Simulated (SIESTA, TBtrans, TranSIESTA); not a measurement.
# B chain with one bond drawn out by 0.3 Å: electron transport, first of a series, part 2 of 2

Aim: the trend of the conductance over a series that starts from B chain with one bond drawn out by 0.3 Å. The current runs along the third cell vector; the first and last atoms are layers of the leads.

SIESTA 5.4.2, TranSIESTA 5.4.2 and TBtrans 5.4.2; PBE, numerical atomic orbitals (DZP), PseudoDojo norm-conserving files converted to PSML; Green functions with half-infinite leads (the session's first sound run).

So far, transmission at the Fermi level: step 4 (T(E) at 0 V, case stretch 0.3 Å) 1.80; step 6 (bias 0.5 V) 1.80; step 8 (another cell, case stretch 0.7 Å) 1.06.

### 9. The open system under bias, case stretch 0.7 Å, bias 0.5 V

This step: PBE, numerical atomic orbitals (DZP), PseudoDojo norm-conserving files converted to PSML; open system by non-equilibrium Green functions (TranSIESTA 5.4.2).

At this level the bias starts from its own zero-bias density: 0.5 V.

DEV.fdf reads:

```
SystemLabel DEV
NumberOfAtoms 14
NumberOfSpecies 1
%block ChemicalSpeciesLabel
  1 5 B
%endblock ChemicalSpeciesLabel
LatticeConstant 1.0 Ang
%block LatticeVectors
  9.000000 0.000000 0.000000
  0.000000 9.000000 0.000000
  0.000000 0.000000 22.400000
%endblock LatticeVectors
AtomicCoordinatesFormat Ang
%block AtomicCoordinatesAndAtomicSpecies
  4.500000 4.500000 0.775000 1
  4.500000 4.500000 2.325000 1
  4.500000 4.500000 3.875000 1
  4.500000 4.500000 5.425000 1
  4.500000 4.500000 6.975000 1
  4.500000 4.500000 8.525000 1
  4.500000 4.500000 10.075000 1
  4.500000 4.500000 12.325000 1
  4.500000 4.500000 13.875000 1
  4.500000 4.500000 15.425000 1
  4.500000 4.500000 16.975000 1
  4.500000 4.500000 18.525000 1
  4.500000 4.500000 20.075000 1
  4.500000 4.500000 21.625000 1
%endblock AtomicCoordinatesAndAtomicSpecies
XC.Functional GGA
XC.Authors PBE
PAO.BasisSize DZP
PAO.EnergyShift 0.01 Ry
PAO.SplitNorm 0.15
Mesh.Cutoff 250 Ry
ElectronicTemperature 300 K
Spin non-polarized
MaxSCFIterations 120
SCF.MustConverge true
SCF.DM.Tolerance 0.002
SCF.H.Tolerance 0.03 eV
TS.SCF.DM.Tolerance 0.0001
TS.SCF.H.Tolerance 3.675e-04 Ry
SCF.Mixer.Method Pulay
SCF.Mixer.Weight 0.1
SCF.Mixer.History 4
WriteMullikenPop 1
%block kgrid.MonkhorstPack
  1 0 0 0.0
  0 1 0 0.0
  0 0 7 0.0
%endblock kgrid.MonkhorstPack
%block TS.Elecs
  Left
  Right
%endblock TS.Elecs
%block TS.Elec.Left
  HS ELEC.TSHS
  chemical-potential Left
  semi-inf-direction -A3
  electrode-position 1
  bulk true
  Eta 0.0001 eV
  Out-of-core true
  tbt.Out-of-core false
%endblock TS.Elec.Left
%block TS.Elec.Right
  HS ELEC.TSHS
  chemical-potential Right
  semi-inf-direction +A3
  electrode-position end -1
  bulk true
  Eta 0.0001 eV
  Out-of-core true
  tbt.Out-of-core false
%endblock TS.Elec.Right
%block TS.ChemPots
  Left
  Right
%endblock TS.ChemPots
%block TS.ChemPot.Left
  mu V/2
  contour.eq
    begin
      C-Left
      T-Left
    end
%endblock TS.ChemPot.Left
%block TS.Contour.C-Left
  part circle
  from -30.0 eV + V/2 to -10 kT + V/2
  points 25
  method g-legendre
%endblock TS.Contour.C-Left
%block TS.Contour.T-Left
  part tail
  from prev to inf
  points 10
  method g-fermi
%endblock TS.Contour.T-Left
%block TS.ChemPot.Right
  mu -V/2
  contour.eq
    begin
      C-Right
      T-Right
    end
%endblock TS.ChemPot.Right
%block TS.Contour.C-Right
  part circle
  from -30.0 eV - V/2 to -10 kT - V/2
  points 25
  method g-legendre
%endblock TS.Contour.C-Right
%block TS.Contour.T-Right
  part tail
  from prev to inf
  points 10
  method g-fermi
%endblock TS.Contour.T-Right
TS.Elecs.Neglect.Principal true
TS.Contours.Eq.Pole 2.5 eV
%block TS.Contours.nEq
  neq
%endblock TS.Contours.nEq
%block TS.Contour.nEq.neq
  part line
  from -|V|/2 - 5 kT to |V|/2 + 5 kT
  delta 0.02 eV
  method mid-rule
%endblock TS.Contour.nEq.neq
SaveElectrostaticPotential true
DM.UseSaveDM true
SolutionMethod transiesta
TS.Voltage 0.5 eV
TS.SCF.dQ.Converge false
TS.Contours.nEq.Eta 0.005 eV
```

Started as:

```bash
OMP_NUM_THREADS=1 mpirun -n 4 siesta DEV.fdf > s1.scf0.5.out
```

Run time: 28 s. Hardware: 4 MPI ranks of Intel Xeon Platinum 8259CL at 2.50GHz (Skylake/Cascade Lake), shared host; peak memory 0.91 GiB.

The open region is not held to a fixed charge; it ends 0.0047 electron under neutrality, which is small.

### 10. Transmission and current under bias, case stretch 0.7 Å, bias 0.5 V

This step: PBE, numerical atomic orbitals (DZP), PseudoDojo norm-conserving files converted to PSML; open system by non-equilibrium Green functions (TBtrans 5.4.2).

TBT.fdf reads:

```
TS.Voltage 0.5 eV
%block TBT.k
  1 0 0 0.0
  0 1 0 0.0
  0 0 1 0.0
%endblock TBT.k
%block TBT.Contour.line
  from -2.0125 eV to 2.0125 eV
  delta 0.025 eV
  method mid-rule
%endblock TBT.Contour.line
TBT.T.Bulk true
TBT.DOS.Gf true
TBT.T.Eig 3
TBT.Elecs.Eta 0.0001 eV
TBT.DOS.A true
TBT.Current.Orb true
%include DEV.fdf
```

Started as:

```bash
OMP_NUM_THREADS=1 mpirun -n 4 tbtrans TBT.fdf > s1.tbt0.5.out
```

It took 3.2 s on 4 MPI ranks; peak memory 0.19 GiB.

The current is 41.7 μA for both spins, so I/V is 1.08 G0. TBtrans prints one spin, half of that. By hand: Landauer's sum over the window from -0.25 to 0.25 eV: T at five even points is 1.10, 1.09, 1.08, 1.06, 1.05, Simpson's rule gives a mean of 1.08, and I ≈ 77.48 µS × 1.08 × 0.5 V = 41.7 μA, with sharp Fermi edges.

### 11. Transmission at zero bias, case stretch 1.2 Å

Changed here: stretch 1.2 Å. The self-consistent run for this step, of the same form as before, is left out; it ended after 33 cycles with 0.0075 electron out of balance.

Changes to TBT.fdf since step 10:

```diff
@@ -1,2 +1,2 @@
-TS.Voltage 0.5 eV
+TS.Voltage 0 eV
 %block TBT.k
```

Started as:

```bash
OMP_NUM_THREADS=1 mpirun -n 4 tbtrans TBT.fdf > s2.tbt0.out
```

Wall time 3.2 s (4 MPI ranks); peak memory 0.2 GiB.

The conductance is 0.300 G0, 0.17 times that of the case stretch 0.3 Å. The largest eigenchannels at the Fermi level pass 0.15 and 0.15. By hand: Mott's formula S = −(π²k²T/3e) d ln T/dE has the factor 7.33 µV/K × eV at 300 K; T(−0.05 eV) = 0.3009 and T(+0.05 eV) = 0.2996 give a slope of -0.0452 per eV and S ≈ 0.331 µV/K, against 0.314 from the full integral.

### 12. Self-consistent junction under bias, case stretch 1.2 Å, bias 0.5 V

This step: PBE, numerical atomic orbitals (DZP), PseudoDojo norm-conserving files converted to PSML; open system by non-equilibrium Green functions (TranSIESTA 5.4.2).

Changes to DEV.fdf since step 9:

```diff
@@ -10,3 +10,3 @@
   0.000000 9.000000 0.000000
-  0.000000 0.000000 22.400000
+  0.000000 0.000000 22.900000
 %endblock LatticeVectors
@@ -21,9 +21,9 @@
   4.500000 4.500000 10.075000 1
-  4.500000 4.500000 12.325000 1
-  4.500000 4.500000 13.875000 1
-  4.500000 4.500000 15.425000 1
-  4.500000 4.500000 16.975000 1
-  4.500000 4.500000 18.525000 1
-  4.500000 4.500000 20.075000 1
-  4.500000 4.500000 21.625000 1
+  4.500000 4.500000 12.825000 1
+  4.500000 4.500000 14.375000 1
+  4.500000 4.500000 15.925000 1
+  4.500000 4.500000 17.475000 1
+  4.500000 4.500000 19.025000 1
+  4.500000 4.500000 20.575000 1
+  4.500000 4.500000 22.125000 1
 %endblock AtomicCoordinatesAndAtomicSpecies
```

Started as:

```bash
OMP_NUM_THREADS=1 mpirun -n 4 siesta DEV.fdf > s2.scf0.5.out
```

Wall time 66 s (4 MPI ranks); peak memory 0.95 GiB.

The open region is not held to a fixed charge; it ends 0.0077 electron under neutrality, which is small.

### 13. Transmission and current under bias, case stretch 1.2 Å, bias 0.5 V

This step: PBE, numerical atomic orbitals (DZP), PseudoDojo norm-conserving files converted to PSML; open system by non-equilibrium Green functions (TBtrans 5.4.2).

Changes to TBT.fdf since step 11:

```diff
@@ -1,2 +1,2 @@
-TS.Voltage 0 eV
+TS.Voltage 0.5 eV
 %block TBT.k
```

Started as:

```bash
OMP_NUM_THREADS=1 mpirun -n 4 tbtrans TBT.fdf > s2.tbt0.5.out
```

Elapsed: 3.1 s, on 4 MPI ranks; peak memory 0.2 GiB.

The current is 11.7 μA for both spins, so I/V is 0.302 G0. TBtrans prints one spin, half of that. By hand: Landauer's sum over the window from -0.25 to 0.25 eV: T at five even points is 0.300, 0.304, 0.304, 0.301, 0.297, Simpson's rule gives a mean of 0.302, and I ≈ 77.48 µS × 0.302 × 0.5 V = 11.7 μA, with sharp Fermi edges.

### 14. T(E) at 0 V, case stretch 1.8 Å

Changed here: stretch 1.8 Å. The self-consistent run for this step, of the same form as before, is left out; it ended after 33 cycles with 0.0057 electron out of balance.

Changes to TBT.fdf since step 13:

```diff
@@ -1,2 +1,2 @@
-TS.Voltage 0.5 eV
+TS.Voltage 0 eV
 %block TBT.k
```

Started as:

```bash
OMP_NUM_THREADS=1 mpirun -n 4 tbtrans TBT.fdf > s3.tbt0.out
```

Elapsed: 3.1 s, on 4 MPI ranks; peak memory 0.2 GiB.

The conductance is 0.0425 G0, 0.024 times that of the case stretch 0.3 Å. The largest eigenchannels at the Fermi level pass 0.021 and 0.021.

### 15. The open system under bias, case stretch 1.8 Å, bias 0.5 V

This step: PBE, numerical atomic orbitals (DZP), PseudoDojo norm-conserving files converted to PSML; open system by non-equilibrium Green functions (TranSIESTA 5.4.2).

Changes to DEV.fdf since step 12:

```diff
@@ -10,3 +10,3 @@
   0.000000 9.000000 0.000000
-  0.000000 0.000000 22.900000
+  0.000000 0.000000 23.500000
 %endblock LatticeVectors
@@ -21,9 +21,9 @@
   4.500000 4.500000 10.075000 1
-  4.500000 4.500000 12.825000 1
-  4.500000 4.500000 14.375000 1
-  4.500000 4.500000 15.925000 1
-  4.500000 4.500000 17.475000 1
-  4.500000 4.500000 19.025000 1
-  4.500000 4.500000 20.575000 1
-  4.500000 4.500000 22.125000 1
+  4.500000 4.500000 13.425000 1
+  4.500000 4.500000 14.975000 1
+  4.500000 4.500000 16.525000 1
+  4.500000 4.500000 18.075000 1
+  4.500000 4.500000 19.625000 1
+  4.500000 4.500000 21.175000 1
+  4.500000 4.500000 22.725000 1
 %endblock AtomicCoordinatesAndAtomicSpecies
```

Started as:

```bash
OMP_NUM_THREADS=1 mpirun -n 4 siesta DEV.fdf > s3.scf0.5.out
```

Elapsed: 27 s, on 4 MPI ranks; peak memory 0.94 GiB.

The open region is not held to a fixed charge; it ends 0.0054 electron under neutrality, which is small.

### 16. Transmission and current under bias, case stretch 1.8 Å, bias 0.5 V

This step: PBE, numerical atomic orbitals (DZP), PseudoDojo norm-conserving files converted to PSML; open system by non-equilibrium Green functions (TBtrans 5.4.2).

Changes to TBT.fdf since step 14:

```diff
@@ -1,2 +1,2 @@
-TS.Voltage 0 eV
+TS.Voltage 0.5 eV
 %block TBT.k
```

Started as:

```bash
OMP_NUM_THREADS=1 mpirun -n 4 tbtrans TBT.fdf > s3.tbt0.5.out
```

It took 2.2 s on 4 MPI ranks; peak memory 0.2 GiB.

The current is 1.65 μA for both spins, so I/V is 0.0425 G0. TBtrans prints one spin, half of that. By hand: Landauer's sum over the window from -0.25 to 0.25 eV: T at five even points is 0.0409, 0.0423, 0.0428, 0.0430, 0.0429, Simpson's rule gives a mean of 0.0425, and I ≈ 77.48 µS × 0.0425 × 0.5 V = 1.65 μA, with sharp Fermi edges.

### 17. T(E) at 0 V, case stretch 2.5 Å

Changed here: stretch 2.5 Å. The self-consistent run for this step, of the same form as before, is left out; it ended after 44 cycles with 0.0084 electron out of balance.

Changes to TBT.fdf since step 16:

```diff
@@ -1,2 +1,2 @@
-TS.Voltage 0.5 eV
+TS.Voltage 0 eV
 %block TBT.k
```

Started as:

```bash
OMP_NUM_THREADS=1 mpirun -n 4 tbtrans TBT.fdf > s4.tbt0.out
```

It took 2.2 s on 4 MPI ranks; peak memory 0.21 GiB.

The conductance is 0.00277 G0, 0.0015 times that of the case stretch 0.3 Å. The largest eigenchannels at the Fermi level pass 0.0014 and 0.0014. The thermopower is negative, since T(E) rises through the Fermi level.

### 18. The open system under bias, case stretch 2.5 Å, bias 0.5 V

This step: PBE, numerical atomic orbitals (DZP), PseudoDojo norm-conserving files converted to PSML; open system by non-equilibrium Green functions (TranSIESTA 5.4.2).

Changes to DEV.fdf since step 15:

```diff
@@ -10,3 +10,3 @@
   0.000000 9.000000 0.000000
-  0.000000 0.000000 23.500000
+  0.000000 0.000000 24.200000
 %endblock LatticeVectors
@@ -21,9 +21,9 @@
   4.500000 4.500000 10.075000 1
-  4.500000 4.500000 13.425000 1
-  4.500000 4.500000 14.975000 1
-  4.500000 4.500000 16.525000 1
-  4.500000 4.500000 18.075000 1
-  4.500000 4.500000 19.625000 1
-  4.500000 4.500000 21.175000 1
-  4.500000 4.500000 22.725000 1
+  4.500000 4.500000 14.125000 1
+  4.500000 4.500000 15.675000 1
+  4.500000 4.500000 17.225000 1
+  4.500000 4.500000 18.775000 1
+  4.500000 4.500000 20.325000 1
+  4.500000 4.500000 21.875000 1
+  4.500000 4.500000 23.425000 1
 %endblock AtomicCoordinatesAndAtomicSpecies
```

Started as:

```bash
OMP_NUM_THREADS=1 mpirun -n 4 siesta DEV.fdf > s4.scf0.5.out
```

It took 42 s on 4 MPI ranks; peak memory 0.94 GiB.

The open region is not held to a fixed charge; it ends 0.0057 electron under neutrality, which is small. The potential overshoots the leads' levels inside the junction.

### 19. Transmission and current under bias, case stretch 2.5 Å, bias 0.5 V

This step: PBE, numerical atomic orbitals (DZP), PseudoDojo norm-conserving files converted to PSML; open system by non-equilibrium Green functions (TBtrans 5.4.2).

Changes to TBT.fdf since step 17:

```diff
@@ -1,2 +1,2 @@
-TS.Voltage 0 eV
+TS.Voltage 0.5 eV
 %block TBT.k
```

Started as:

```bash
OMP_NUM_THREADS=1 mpirun -n 4 tbtrans TBT.fdf > s4.tbt0.5.out
```

Elapsed: 2.8 s, on 4 MPI ranks; peak memory 0.21 GiB.

The current is 83.8 nA for both spins, so I/V is 0.00216 G0. TBtrans prints one spin, half of that. It rests on the potential of the step before, which overshoots the leads' levels, so it shares that doubt. By hand: Landauer's sum over the window from -0.25 to 0.25 eV: T at five even points is 0.00185, 0.00203, 0.00217, 0.00228, 0.00238, Simpson's rule gives a mean of 0.00215, and I ≈ 77.48 µS × 0.00215 × 0.5 V = 83.3 nA, with sharp Fermi edges.

### 20. Transmission at zero bias, case stretch 3.2 Å

Changed here: stretch 3.2 Å. The self-consistent run for this step, of the same form as before, is left out; it ended after 42 cycles with 0.012 electron out of balance.

Changes to TBT.fdf since step 19:

```diff
@@ -1,2 +1,2 @@
-TS.Voltage 0.5 eV
+TS.Voltage 0 eV
 %block TBT.k
```

Started as:

```bash
OMP_NUM_THREADS=1 mpirun -n 4 tbtrans TBT.fdf > s5.tbt0.out
```

Run time: 3 s. Hardware: 4 MPI ranks; peak memory 0.21 GiB.

The conductance is 1.1e-4 G0, 5.9e-5 times that of the case stretch 0.3 Å. The largest eigenchannels at the Fermi level pass 5.3e-5 and 5.3e-5. The thermopower is negative, since T(E) rises through the Fermi level.

### 21. The series together

The runs compared:

| case | conductance (G₀) | thermopower (μV/K) |
| --- | --- | --- |
| stretch 0.3 Å | 1.798 | 0.1104 |
| stretch 0.7 Å | 1.058 | 0.3875 |
| stretch 1.2 Å | 0.3002 | 0.3139 |
| stretch 1.8 Å | 0.04253 | -0.2759 |
| stretch 2.5 Å | 0.002770 | -2.037 |
| stretch 3.2 Å | 1.07e-4 | -4.371 |

The runs together. Transmission against energy, zero at the Fermi level:

| energy (eV) | stretch 0.3 Å | stretch 0.7 Å | stretch 1.2 Å | stretch 1.8 Å | stretch 2.5 Å | stretch 3.2 Å |
| --- | --- | --- | --- | --- | --- | --- |
| -2.000 | 0 | 0 | 0 | 0 | 0 | 0 |
| -1.800 | 0 | 0 | 0 | 0 | 0 | 0 |
| -1.600 | 0 | 0 | 0 | 0 | 0 | 0 |
| -1.400 | 0 | 0 | 0 | 0 | 0 | 0 |
| -1.200 | 0 | 0 | 0 | 0 | 0 | 0 |
| -1.000 | 0 | 0 | 0 | 0 | 0 | 0 |
| -0.800 | 1.64 | 0.688 | 0.141 | 0.0175 | 8.9e-4 | 2.5e-5 |
| -0.600 | 1.77 | 0.965 | 0.245 | 0.0322 | 0.00177 | 5.5e-5 |
| -0.400 | 1.80 | 1.04 | 0.286 | 0.0390 | 0.00228 | 7.6e-5 |
| -0.225 | 1.80 | 1.06 | 0.299 | 0.0415 | 0.00255 | 9.1e-5 |
| -0.200 | 1.80 | 1.06 | 0.300 | 0.0417 | 0.00258 | 9.4e-5 |
| -0.175 | 1.80 | 1.06 | 0.300 | 0.0419 | 0.00261 | 9.5e-5 |
| -0.075 | 1.80 | 1.06 | 0.301 | 0.0424 | 0.00271 | 1.0e-4 |
| 0.000 | 1.80 | 1.06 | 0.300 | 0.0425 | 0.00277 | 1.1e-4 |
| 0.200 | 1.79 | 1.04 | 0.296 | 0.0425 | 0.00290 | 1.2e-4 |
| 0.400 | 1.78 | 1.02 | 0.289 | 0.0423 | 0.00301 | 1.3e-4 |
| 0.600 | 1.77 | 1.00 | 0.282 | 0.0420 | 0.00311 | 1.4e-4 |
| 0.800 | 1.77 | 0.986 | 0.277 | 0.0418 | 0.00322 | 1.5e-4 |
| 1.000 | 1.76 | 0.969 | 0.272 | 0.0418 | 0.00334 | 1.7e-4 |
| 1.200 | 1.75 | 0.955 | 0.268 | 0.0421 | 0.00348 | 1.8e-4 |
| 1.400 | 1.74 | 0.942 | 0.266 | 0.0426 | 0.00365 | 2.0e-4 |
| 1.600 | 1.74 | 0.933 | 0.265 | 0.0433 | 0.00384 | 2.2e-4 |
| 1.800 | 1.73 | 0.925 | 0.265 | 0.0443 | 0.00407 | 2.4e-4 |
| 2.000 | 1.73 | 0.920 | 0.266 | 0.0455 | 0.00432 | 2.6e-4 |

### 22. Self-consistent junction under bias

This step: PBE, numerical atomic orbitals (DZP), PseudoDojo norm-conserving files converted to PSML; open system by non-equilibrium Green functions (TranSIESTA 5.4.2).

Changes to DEV.fdf since step 18:

```diff
@@ -10,3 +10,3 @@
   0.000000 9.000000 0.000000
-  0.000000 0.000000 24.200000
+  0.000000 0.000000 24.900000
 %endblock LatticeVectors
@@ -21,9 +21,9 @@
   4.500000 4.500000 10.075000 1
-  4.500000 4.500000 14.125000 1
-  4.500000 4.500000 15.675000 1
-  4.500000 4.500000 17.225000 1
-  4.500000 4.500000 18.775000 1
-  4.500000 4.500000 20.325000 1
-  4.500000 4.500000 21.875000 1
-  4.500000 4.500000 23.425000 1
+  4.500000 4.500000 14.825000 1
+  4.500000 4.500000 16.375000 1
+  4.500000 4.500000 17.925000 1
+  4.500000 4.500000 19.475000 1
+  4.500000 4.500000 21.025000 1
+  4.500000 4.500000 22.575000 1
+  4.500000 4.500000 24.125000 1
 %endblock AtomicCoordinatesAndAtomicSpecies
```

Started as:

```bash
OMP_NUM_THREADS=1 mpirun -n 4 siesta DEV.fdf > s5.scf0.5.out
```

Wall time 2.1 min (4 MPI ranks); peak memory 0.96 GiB.

The run stopped without converging, so none of its numbers is a property of the system.

Under bias the cycle did not settle; smaller steps in voltage or gentler mixing are the usual cure. The sweep ends here.

### 23. Trend over the series

This step: conductance over a series of junctions (SIESTA post-processed).

The members are gathered to read the trend.

The conductance by stretch:

| stretch (Å) | conductance (G0 = 2e²/h, a cell) |
| --- | --- |
| 0.30 | 1.80 |
| 0.70 | 1.06 |
| 1.20 | 0.300 |
| 1.80 | 0.0425 |
| 2.50 | 0.00277 |
| 3.20 | 1.1e-4 |

The thermopower by stretch:

| stretch (Å) | thermopower (μV/K) |
| --- | --- |
| 0.30 | 0.110 |
| 0.70 | 0.388 |
| 1.20 | 0.314 |
| 1.80 | -0.276 |
| 2.50 | -2.04 |
| 3.20 | -4.37 |

### 24. The electrode run with other settings

This step: PBE, numerical atomic orbitals (DZP), PseudoDojo norm-conserving files converted to PSML; periodic bulk run (SIESTA 5.4.2).

System of this step: principal layer of the lead. The cell holds 5 atoms: 5 B. Its edges and angles: a = 9.000 Å, b = 9.000 Å, c = 7.750 Å, α = 90.0°, β = 90.0°, γ = 90.0°. Vacuum lies along a and b. The structure's axis is c.

ELEC.fdf reads:

```
SystemLabel ELEC
NumberOfAtoms 5
NumberOfSpecies 1
%block ChemicalSpeciesLabel
  1 5 B
%endblock ChemicalSpeciesLabel
LatticeConstant 1.0 Ang
%block LatticeVectors
  9.000000 0.000000 0.000000
  0.000000 9.000000 0.000000
  0.000000 0.000000 7.750000
%endblock LatticeVectors
AtomicCoordinatesFormat Ang
%block AtomicCoordinatesAndAtomicSpecies
  4.500000 4.500000 0.775000 1
  4.500000 4.500000 2.325000 1
  4.500000 4.500000 3.875000 1
  4.500000 4.500000 5.425000 1
  4.500000 4.500000 6.975000 1
%endblock AtomicCoordinatesAndAtomicSpecies
XC.Functional GGA
XC.Authors PBE
PAO.BasisSize DZP
PAO.EnergyShift 0.01 Ry
PAO.SplitNorm 0.15
Mesh.Cutoff 250 Ry
ElectronicTemperature 300 K
Spin non-polarized
MaxSCFIterations 75
SCF.MustConverge true
SCF.DM.Tolerance 0.0001
SCF.H.Tolerance 0.001 eV
SCF.Mixer.Method Pulay
SCF.Mixer.Weight 0.1
SCF.Mixer.History 10
WriteMullikenPop 1
%block kgrid.MonkhorstPack
  1 0 0 0.0
  0 1 0 0.0
  0 0 40 0.0
%endblock kgrid.MonkhorstPack
Diag.ParallelOverK true
TS.HS.Save true
```

Started as:

```bash
OMP_NUM_THREADS=1 mpirun -n 4 siesta ELEC.fdf > s0.v0.lead.out
```

Run time: 0.91 s. Hardware: 4 MPI ranks; peak memory 0.21 GiB.

The input was rejected at the start.

The fault put into the input: a pseudopotential set that isn't there (pseudo = "dojo-sr-scan-0.4").

The files named were not found; the set has to be one that is installed.

### 25. Outcome

```
conductance, stretch 0.3 Å : 1.80 G₀
conductance, stretch 3.2 Å : 1.1e-4 G₀
```

**Reading.** The conductance goes from 1.80 to 1.1e-4 G0 as the stretch goes from 0.3 to 3.2 Å, falling at every step. In the case stretch 0.3 Å the junction passes 90 % of what the lead's channels allow, close to ballistic. The geometry stands as built, unrelaxed; at zero bias the first case bears forces up to 4.9 eV/Å on atoms away from the electrode layers. The leads are evenly spaced chains of single atoms, an idealisation: real ones can dimerise or buckle, and some carry moments. Of the session's 31 records, 9 are not shown: repeated electrode runs and relaxations, cycles of the same form as earlier ones, some side tests of settings, or summaries that rest on unsound runs.

[Logs are printed without paths, hosts, clocks, repeated set-up lines and the standing remarks that a program may print on its own settings, such as how far it seeks lower states.]

[Hosts, paths, dates, database ids (printed as entryN), source tags and the programs' standing remarks are cut or masked in the printed files.]
